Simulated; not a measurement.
### Simulated STM of Rh(321)

The cell holds 18 atoms: 18 Rh. Cell: a = 4.654 Å, b = 6.008 Å, c = 25.633 Å, α = 90.0°, β = 90.0°, γ = 105.0°. Vacuum lies along c.

| Item | Value |
| --- | --- |
| method | plane-wave DFT, PBE, built-in PAW; Tersoff-Hamann images (and 1 further level or step) |
| program | unnamed code |
| settings of one run | cutoff 420 eV, 14×10×1 k-mesh, Fermi-Dirac occupations, smearing width 0.05 eV, surface Rh(321), biases (-0.05, -0.4, -1.2, 0.05, 0.4, 1.2) V, heights (3.5) Å |
| cost | 4 runs, 17 min in all on 8 threads of Arm Neoverse V1, shared host (the runs of this entry) |
| notes | The program’s warnings: xc potential rough in thin density. Windows of 0.1 eV or less hold few states of the mesh, so their images are sensitive to sampling. The in-plane cell was held at the value typed in, not relaxed. Spin-orbit coupling is left out, which matters for the bands of elements this heavy. |
| work function | 4.72 eV |
| filled states, sample bias -0.05 V, setpoint the mean density at 3.5 Å | corrugation 0.78 Å, highest over Rh |
| filled states, sample bias -0.4 V, setpoint the mean density at 3.5 Å | corrugation 0.79 Å, highest over Rh |
| filled states, sample bias -1.2 V, setpoint the mean density at 3.5 Å | corrugation 0.68 Å, highest over Rh |
| empty states, sample bias +0.05 V, setpoint the mean density at 3.5 Å | corrugation 0.79 Å, highest over Rh |
| empty states, sample bias +0.4 V, setpoint the mean density at 3.5 Å | corrugation 0.87 Å, highest over Rh |
| empty states, sample bias +1.2 V, setpoint the mean density at 3.5 Å | corrugation 0.78 Å, highest over Rh |

The bright spots lie over Rh in the filled states and over Rh in the empty states, with corrugations from 0.68 to 0.87 Å. Between 3 and 5 Å the density falls as exp(−2κz) with κ from 1.07 to 1.23 Å⁻¹, so the current drops by a factor of 8.5 to 12 per ångström.

[Hosts, paths, dates, database ids (printed as entryN), source tags and the programs' standing remarks are cut or masked in the printed files.]
